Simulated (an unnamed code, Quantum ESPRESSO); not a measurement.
## Ba (Im-3m): electron–phonon coupling with Quantum ESPRESSO

Aim: mode couplings and λ of Ba (Im-3m) by double-delta sums in Quantum ESPRESSO.

Program: the unnamed code and Quantum ESPRESSO 7.5. Level of theory: DFT PBE, scalar-relativistic, plane waves, PAW, in the first sound run; inputs show where later runs differ. Results are calculated unless marked as measured.

## 1. Set-up

Symmetry: Im-3m, No. 229, cubic system. Conventional cell: a = 5.013 Å, b = 5.013 Å, c = 5.013 Å, α = 90.00°, β = 90.00°, γ = 90.00°. Ba has 8 Ba at 4.34 Å nearest.

Coordinates:

```cif
data_structure
_symmetry_space_group_name_H-M 'P 1'
_symmetry_Int_Tables_number 1
_cell_length_a 4.3414
_cell_length_b 4.3414
_cell_length_c 4.3414
_cell_angle_alpha 109.471
_cell_angle_beta 109.471
_cell_angle_gamma 109.471
_cell_volume 62.99
loop_
_atom_site_label
_atom_site_type_symbol
_atom_site_fract_x
_atom_site_fract_y
_atom_site_fract_z
_atom_site_occupancy
Ba1 Ba 0.00000 0.00000 0.00000 1
```

## 2. Relaxing cell and atoms

The structure is brought to rest under this functional.

File input.yaml:

```yaml
crystal:
  lattice:
    - [-2.5065, 2.5065, 2.5065]
    - [2.5065, -2.5065, 2.5065]
    - [2.5065, 2.5065, -2.5065]
  atoms:
    - { symbol: Ba, position: [0.0, 0.0, 0.0] }
kpoints:
  mp_grid: { grid: [8, 8, 8] }
hamiltonian:
  xc: pbe
scf:
  occupations: { method: gaussian, width: 0.1 }
output:
  forces: true
  stress: true
  eigenvalues: true
relax:
  adjacent_minimum: "off"
  f_tol: 0.005
  max_steps: 80
  cell: { stress_tol: 0.05 }
```

Run with:

```bash
$ dft run input.yaml --threads 4 --pin off --max-ram 8192MiB --backend cpu --events-out ev --progress --plain --runs-dir out
```

What it wrote:

```text
[the first part of the log is left out]
  E_local      = -376.982006  (includes V_loc(G=0)·N_el)
  E_nonlocal   = 57.097512
  E_hartree    = 118.975404
  E_xc         = -166.498581
  E_vxc        = -133.562834  (∫ρ·V_xc dr)
  E_paw        = -5225.826573  (= ΣΔE_a)
  E_vpaw       = -35.767139  (= ΣTr[D̂ρ^β])
  E_aug_tail   = -0.000002  (compensation charges beyond the density's cutoff)
  E_ewald      = -522.677753
  E_smearing   = -0.004406  (= −TS)
  E_closure    = -0.000000  (closes the sum)
  Σ components = -5949.547232   (vs F -5949.547232, Δ=0.00e0)
--- Forces (eV/Å), atoms counted from 1 ---
  atom   1  Ba     0.00000000    -0.00000000    -0.00000000
  max |Σ_I F_I| component: 3.35e-30 eV/Å
--- Stress (GPa, compression-positive) ---
       -0.014261      -0.000000       0.000000
        0.000000      -0.014261      -0.000000
        0.000000       0.000000      -0.014261
  P = ⅓ Tr σ = -0.0143 GPa (-0.143 kbar)
--- Band table (eV; the first three rows and the last of 29) ---
  k-point 0: bands = ["-23.0319", "-7.9832", "-7.9832", "-7.9832", "3.0950", "7.6740", "7.6740", "7.6740", "9.0735"]
  k-point 1: bands = ["-23.0256", "-8.0551", "-8.0054", "-7.9836", "3.3815", "7.4386", "7.4991", "7.9537", "8.7473"]
  k-point 2: bands = ["-23.0103", "-8.2220", "-8.0582", "-7.9847", "4.1041", "6.9672", "6.9985", "8.7565", "8.8053"]
  k-point 28: bands = ["-22.9563", "-8.3026", "-8.3026", "-8.3026", "5.2968", "5.2968", "9.8625", "9.8625", "9.8625"]
--- Relaxed structure (1 steps of the walk, 1 accepted, 1 SCFs on fresh bases) ---
  F+E_penalty+E_count = -5949.54723168 eV   max|allowed force component| = 0.000e0 eV/Å   (the final SCF, on the basis selected at the relaxed cell)
  cell:  # Å, volume = 62.9888 Å³
    - [-2.5065, 2.5065, 2.5065]
    - [2.5065, -2.5065, 2.5065]
    - [2.5065, 2.5065, -2.5065]
  atoms:
    - { symbol: Ba, position: [0.0, 0.0, 0.0] }
```

Run time: 1 s. Hardware: 4 threads of Intel Xeon 6975P-C (Granite Rapids), shared host; peak memory 0.36 GiB.

Little changed from the start: no atom moved by 0.005 Å and no cell edge by 0.1 %.

This step gave:

```yaml
pressure: -0.01426 GPa
volume_per_atom: 62.99 Å³
metallic_on_mesh: yes
gap_on_the_k_mesh: 0 eV
```

The largest force is now zero by symmetry and the largest stress component 0.014 GPa.

## 3. Second program, ground state

ph.x needs a tightly converged ground state on the same k mesh; the cell is that of the step before.

This step: DFT PBE, scalar-relativistic, plane waves, GBRV ultrasoft pseudopotentials (Quantum ESPRESSO 7.5).

File pw.in:

```
 &control
    calculation='scf',
    prefix='x',
    outdir='./tmp',
    pseudo_dir='./pseudo',
    tprnfor=.true.,
    tstress=.true.,
 /
 &system
    ibrav=0,
    nat=1,
    ntyp=1,
    ecutwfc=45.0,
    ecutrho=360.0,
    occupations='smearing',
    smearing='fd',
    degauss=0.00734986,
    nbnd=12,
 /
 &electrons
    conv_thr=1.0d-11,
    mixing_beta=0.5,
 /
ATOMIC_SPECIES
 Ba    137.3270  Ba.upf
CELL_PARAMETERS angstrom
    -2.506500000    2.506500000    2.506500000
     2.506500000   -2.506500000    2.506500000
     2.506500000    2.506500000   -2.506500000
ATOMIC_POSITIONS crystal
 Ba     0.000000000   0.000000000   0.000000000
K_POINTS automatic
 8 8 8 0 0 0
```

Run with:

```bash
$ OMP_NUM_THREADS=1 mpirun -n 4 pw.x -nk 4 -in pw.in > pw.x.log
```

What it wrote:

```text
Program PWSCF v.7.5

     This program is part of the open-source Quantum ESPRESSO suite
     for quantum simulation of materials; please cite
         "P. Giannozzi et al., J. Phys.:Condens. Matter 21 395502 (2009);
         "P. Giannozzi et al., J. Phys.:Condens. Matter 29 465901 (2017);
         "P. Giannozzi et al., J. Chem. Phys. 152 154105 (2020);
     in publications or presentations arising from this work. More details at

     Message from routine setup:
     using ibrav=0 with symmetry is DISCOURAGED, use correct ibrav instead

     G-vector sticks info
     --------------------
     sticks:   dense  smooth     PW     G-vecs:    dense   smooth      PW
     Sum        1821     917    311                49181    17357    3511

     Using Slab Decomposition

     bravais-lattice index     =            0
     lattice parameter (alat)  =       8.2040  a.u.
     unit-cell volume          =     425.0693 (a.u.)^3
     number of atoms/cell      =            1
     number of atomic types    =            1
     number of electrons       =        10.00
     number of Kohn-Sham states=           12
     kinetic-energy cutoff     =      45.0000  Ry
     charge density cutoff     =     360.0000  Ry
     scf convergence threshold =      1.0E-11
     mixing beta               =       0.5000
     number of iterations used =            8  plain     mixing
     Exchange-correlation= SLA  PW   PBE  PBE
                           (   1   4   3   4   0   0   0)

     celldm(1)=   8.204029  celldm(2)=   0.000000  celldm(3)=   0.000000
     celldm(4)=   0.000000  celldm(5)=   0.000000  celldm(6)=   0.000000

     crystal axes: (cart. coord. in units of alat)
               a(1) = (  -0.577350   0.577350   0.577350 )
               a(2) = (   0.577350  -0.577350   0.577350 )
               a(3) = (   0.577350   0.577350  -0.577350 )

     reciprocal axes: (cart. coord. in units 2 pi/alat)
               b(1) = ( -0.000000  0.866025  0.866025 )
               b(2) = (  0.866025 -0.000000  0.866025 )
               b(3) = (  0.866025  0.866025  0.000000 )

     PseudoPot. # 1 for Ba read from file:
     ./pseudo/Ba.upf
     Pseudo is Ultrasoft + core correction, Zval = 10.0
     Using radial grid of  907 points,  7 beta functions with:
                l(1) =   0
                l(2) =   0
                l(3) =   1
                l(4) =   1
                l(5) =   2
                l(6) =   2
                l(7) =   3
     Q(r) pseudized with  6 coefficients,  rinner =    1.700   1.700   1.700
                                                       1.700   1.700   1.700
                                                       1.700

     atomic species   valence    mass     pseudopotential
     Ba               10.00   137.32700     Ba( 1.00)

     48 Sym. Ops., with inversion, found

   Cartesian axes

     site n.     atom                  positions (alat units)
         1        Ba     tau(   1) = (   0.0000000   0.0000000   0.0000000  )

     number of k points=    29  Fermi-Dirac smearing, width (Ry)=  0.0073
                       cart. coord. in units 2pi/alat
        k(    1) = (   0.0000000   0.0000000   0.0000000), wk =   0.0039062
        k(    2) = (   0.1082532   0.1082532   0.0000000), wk =   0.0468750
        k(    3) = (   0.2165064   0.2165064   0.0000000), wk =   0.0468750
        k(    4) = (   0.3247595   0.3247595   0.0000000), wk =   0.0468750
        k(    5) = (  -0.4330127  -0.4330127   0.0000000), wk =   0.0234375
        k(    6) = (   0.2165064   0.1082532   0.1082532), wk =   0.0937500
        k(    7) = (   0.3247595   0.2165064   0.1082532), wk =   0.1875000
        k(    8) = (   0.4330127   0.3247595   0.1082532), wk =   0.1875000
        k(    9) = (   0.4330127   0.2165064   0.2165064), wk =   0.0937500
        k(   10) = (   0.5412659   0.3247595   0.2165064), wk =   0.0937500
        k(   11) = (   0.2165064   0.2165064   0.2165064), wk =   0.0312500
        k(   12) = (   0.3247595   0.3247595   0.2165064), wk =   0.0937500
        k(   13) = (   0.4330127   0.4330127   0.2165064), wk =   0.0468750
        k(   14) = (   0.0000000   0.0000000   0.2165064), wk =   0.0234375
        k(   15) = (   0.4330127   0.3247595   0.3247595), wk =   0.0937500
        k(   16) = (   0.0000000  -0.1082532   0.3247595), wk =   0.0937500
[...]
k(   22) = (   0.4330127   0.4330127   0.4330127), wk =   0.0078125
        k(   23) = (   0.0000000   0.0000000   0.4330127), wk =   0.0234375
        k(   24) = (  -0.0000000  -0.1082532   0.5412659), wk =   0.0937500
        k(   25) = (  -0.8660254  -0.2165064  -0.2165064), wk =   0.0468750
        k(   26) = (  -0.7577722  -0.1082532  -0.2165064), wk =   0.0937500
        k(   27) = (  -0.0000000  -0.0000000   0.6495191), wk =   0.0234375
        k(   28) = (  -0.8660254  -0.1082532  -0.1082532), wk =   0.0468750
        k(   29) = (  -0.8660254  -0.8660254  -0.8660254), wk =   0.0039062

     Dense  grid:    49181 G-vectors     FFT dimensions: (  50,  50,  50)

     Smooth grid:    17357 G-vectors     FFT dimensions: (  36,  36,  36)

     Initial potential from superposition of free atoms

     starting charge       9.9850, renormalised to      10.0000

     negative rho (up, down):  9.517E-02 0.000E+00
     Starting wfcs are   13 randomized atomic wfcs

     Self-consistent Calculation

     iteration #  1     ecut=    45.00 Ry     beta= 0.50
     Davidson diagonalization with overlap
     ethr =  1.00E-02,  avg # of iterations =  5.9

     Threshold (ethr) on eigenvalues was too large:
     Diagonalizing with lowered threshold

     Davidson diagonalization with overlap
     c_bands:  1 eigenvalues not converged
     ethr =  7.91E-06,  avg # of iterations = 10.5

     negative rho (up, down):  9.171E-02 0.000E+00

     total energy              =     -70.28036201 Ry
     estimated scf accuracy    <       0.00083071 Ry

     iteration #  2     ecut=    45.00 Ry     beta= 0.50
     Davidson diagonalization with overlap
     ethr =  8.31E-06,  avg # of iterations =  1.0

     negative rho (up, down):  8.842E-02 0.000E+00

     total energy              =     -70.28051283 Ry
     estimated scf accuracy    <       0.00022093 Ry

     iteration #  3     ecut=    45.00 Ry     beta= 0.50
     Davidson diagonalization with overlap
     ethr =  2.21E-06,  avg # of iterations =  3.8

     negative rho (up, down):  8.848E-02 0.000E+00

     total energy              =     -70.28053320 Ry
     estimated scf accuracy    <       0.00000361 Ry

     iteration #  4     ecut=    45.00 Ry     beta= 0.50
     Davidson diagonalization with overlap
     ethr =  3.61E-08,  avg # of iterations =  2.1

     negative rho (up, down):  8.851E-02 0.000E+00

     total energy              =     -70.28053404 Ry
     estimated scf accuracy    <       0.00000012 Ry

     iteration #  5     ecut=    45.00 Ry     beta= 0.50
     Davidson diagonalization with overlap
     ethr =  1.23E-09,  avg # of iterations =  2.3

     negative rho (up, down):  8.852E-02 0.000E+00

     total energy              =     -70.28053406 Ry
     estimated scf accuracy    <       0.00000004 Ry

     iteration #  6     ecut=    45.00 Ry     beta= 0.50
     Davidson diagonalization with overlap
     ethr =  3.86E-10,  avg # of iterations =  2.0

     negative rho (up, down):  8.852E-02 0.000E+00

     total energy              =     -70.28053407 Ry
     estimated scf accuracy    <          9.9E-11 Ry

     iteration #  7     ecut=    45.00 Ry     beta= 0.50
     Davidson diagonalization with overlap
     ethr =  9.89E-13,  avg # of iterations =  3.2

     negative rho (up, down):  8.852E-02 0.000E+00

     total energy              =     -70.28053407 Ry
     estimated scf accuracy    <          4.4E-11 Ry

     iteration #  8     ecut=    45.00 Ry     beta= 0.50
     Davidson diagonalization with overlap
     ethr =  4.43E-13,  avg # of iterations =  2.0

     negative rho (up, down):  8.852E-02 0.000E+00

     End of self-consistent calculation

          k = 0.0000 0.0000 0.0000 (  2171 PWs)   bands (ev):

   -22.9774  -7.9248  -7.9248  -7.9248   3.1579   7.7433   7.7433   7.7433
     9.1440   9.1440  11.0175  11.0175

          k = 0.1083 0.1083 0.0000 (  2167 PWs)   bands (ev):

   -22.9711  -7.9966  -7.9470  -7.9253   3.4442   7.5086   7.5700   8.0242
     8.8197   9.0938  11.2587  11.3583

          k = 0.2165 0.2165 0.0000 (  2170 PWs)   bands (ev):

   -22.9558  -8.1632  -7.9997  -7.9264   4.1669   7.0386   7.0685   8.8294
     8.8767   9.1180  11.5127  12.2086

          k = 0.3248 0.3248 0.0000 (  2182 PWs)   bands (ev):

   -22.9405  -8.3211  -8.0514  -7.9275   4.8434   6.7266   6.8820   9.1305
     9.3818  10.0347  11.0035  11.9075

          k =-0.4330-0.4330 0.0000 (  2162 PWs)   bands (ev):

   -22.9341  -8.3843  -8.0725  -7.9280   5.0176   6.6030   7.1337   9.1140
     9.6950  10.4993  11.1377  11.8088

          k = 0.2165 0.1083 0.1083 (  2162 PWs)   bands (ev):

   -22.9603  -8.1109  -7.9733  -7.9420   3.9601   7.1509   7.2100   8.5886
     8.6005   9.3080  11.4694  11.8738

          k = 0.3248 0.2165 0.1083 (  2165 PWs)   bands (ev):

   -22.9450  -8.2542  -8.0377  -7.9496   4.7439   6.7008   6.8786   8.7456
     9.5369   9.6154  11.4319  11.9916

          k = 0.4330 0.3248 0.1083 (  2168 PWs)   bands (ev):

   -22.9341  -8.3489  -8.0882  -7.9519   5.1986   6.6111   6.8732   8.9452
     9.6727  10.7416  11.1245  11.7533

          k = 0.4330 0.2165 0.2165 (  2162 PWs)   bands (ev):

   -22.9341  -8.3013  -8.1185  -7.9734   5.4691   6.3827   6.7672   8.9051
     9.5299  10.6043  11.6686  11.8455

          k = 0.5413 0.3248 0.2165 (  2167 PWs)   bands (ev):

   -22.9296  -8.2998  -8.1768  -7.9793   5.7659   6.4679   6.6055   9.0578
     9.5950  10.5261  11.6768  11.7861

          k = 0.2165 0.2165 0.2165 (  2178 PWs)   bands (ev):

   -22.9489  -8.2287  -7.9820  -7.9820   4.6277   6.7372   6.7372   9.1932
     9.1932   9.6313  11.6050  12.1103

          k = 0.3248 0.3248 0.2165 (  2165 PWs)   bands (ev):

   -22.9374  -8.3000  -8.0673  -7.9908   5.3911   6.5094   6.5570   9.3479
     9.5684  10.6000  11.4838  11.8052

          k = 0.4330 0.4330 0.2165 (  2168 PWs)   bands (ev):

   -22.9327  -8.3173  -8.1144  -7.9944   5.5968   6.4391   6.8212   9.3698
     9.7437  10.5798  11.1546  11.4182

          k = 0.0000 0.0000 0.2165 (  2162 PWs)   bands (ev):

   -22.9650  -8.0174  -7.9697  -7.9697   3.7183   7.5982   7.5982   8.0108
     8.0311   9.5165  11.6459  11.6465

          k = 0.4330 0.3248 0.3248 (  2181 PWs)   bands (ev):

   -22.9321  -8.2642  -8.1448  -8.0349   6.0236   6.3971   6.5322   9.5735
     9.6800  10.1092  11.5692  11.8533

          k = 0.0000-0.1083 0.3248 (  2162 PWs)   bands (ev):

   -22.9503  -8.1587  -8.0237  -7.9801   4.4133   7.0051   7.3026   8.0191
     8.7179   9.7001  11.5517  12.1702

          k =-0.0000-0.2165 0.4330 (  2163 PWs)   bands (ev):

[...]
k = 0.1083-0.1083 0.4330 (  2166 PWs)   bands (ev):

[...]
k =-0.8660-0.3248-0.3248 (  2162 PWs)   bands (ev):

[...]
k =-0.7578-0.2165-0.3248 (  2169 PWs)   bands (ev):

[...]
k =-0.6495-0.2165-0.2165 (  2169 PWs)   bands (ev):

[...]
k = 0.4330 0.4330 0.4330 (  2136 PWs)   bands (ev):

   -22.9312  -8.1557  -8.1557  -8.1557   6.4276   6.4276   6.4276   9.4644
     9.7951   9.7951  11.8220  11.8220

          k = 0.0000 0.0000 0.4330 (  2178 PWs)   bands (ev):

   -22.9370  -8.1722  -8.0809  -8.0809   5.0047   6.6198   7.7394   7.7394
     8.7703   9.4650  11.6983  12.5789

          k =-0.0000-0.1083 0.5413 (  2156 PWs)   bands (ev):

   -22.9237  -8.2669  -8.1367  -8.0948   5.5562   6.1202   7.7436   7.9415
     9.3378   9.7303  12.1751  12.4883

          k =-0.8660-0.2165-0.2165 (  2172 PWs)   bands (ev):

   -22.9181  -8.3149  -8.1595  -8.0903   5.6743   6.0733   7.6831   7.7429
    10.1153  10.8648  11.5416  11.8220

          k =-0.7578-0.1083-0.2165 (  2161 PWs)   bands (ev):

   -22.9148  -8.2777  -8.2136  -8.1092   5.7911   5.8186   7.4519   8.7742
     9.3886  10.8726  11.3796  12.3321

          k =-0.0000-0.0000 0.6495 (  2154 PWs)   bands (ev):

   -22.9117  -8.2399  -8.1954  -8.1954   5.6217   5.6857   8.6177   8.6177
     9.0832   9.8558  12.2956  12.2956

          k =-0.8660-0.1083-0.1083 (  2176 PWs)   bands (ev):

   -22.9067  -8.2647  -8.2193  -8.1996   5.5189   5.5538   8.6729   8.8717
    10.0086  10.7053  11.2416  11.3875

          k =-0.8660-0.8660-0.8660 (  2214 PWs)   bands (ev):

   -22.9021  -8.2436  -8.2436  -8.2436   5.3646   5.3646   9.9348   9.9348
     9.9348  10.6446  10.6446  10.6446

     the Fermi energy is     5.9149 ev

!    total energy              =     -70.28053407 Ry
     estimated scf accuracy    <          1.4E-12 Ry
     smearing contrib. (-TS)   =      -0.00306588 Ry
     internal energy E=F+TS    =     -70.27746819 Ry

     The total energy is F=E-TS. E is the sum of the following terms:
     one-electron contribution =     -12.82047597 Ry
     hartree contribution      =       8.56608300 Ry
     xc contribution           =     -27.60696896 Ry
     ewald contribution        =     -38.41610626 Ry

     convergence has been achieved in   8 iterations

     negative rho (up, down):  8.852E-02 0.000E+00

     Forces acting on atoms (cartesian axes, Ry/au):

     atom    1 type  1   force =     0.00000000    0.00000000    0.00000000

     Total force =     0.000000     Total SCF correction =     0.000000

     Computing stress (Cartesian axis) and pressure

     negative rho (up, down):  8.852E-02 0.000E+00
          total   stress  (Ry/bohr**3)                   (kbar)     P=        0.40
   0.00000273  -0.00000000  -0.00000000            0.40       -0.00       -0.00
  -0.00000000   0.00000273  -0.00000000           -0.00        0.40       -0.00
  -0.00000000  -0.00000000   0.00000273           -0.00       -0.00        0.40

     Writing all to output data dir ./tmp/x.save/ :
     XML data file, charge density, pseudopotentials, collected wavefunctions

   JOB DONE.
```

Numbers from this step:

| Item | Value |
| --- | --- |
| pressure | 0.04 GPa |

With these potentials, mesh and smearing the cell is at 0.04 GPa.

(Continued in part 2 of 4.)

[Logs are printed without paths, hosts, clocks, repeated set-up lines and the standing remarks that a program may print on its own settings, such as how far it seeks lower states.]

[Hosts, paths, dates, database ids (printed as entryN), source tags and the programs' standing remarks are cut or masked in the printed files.]
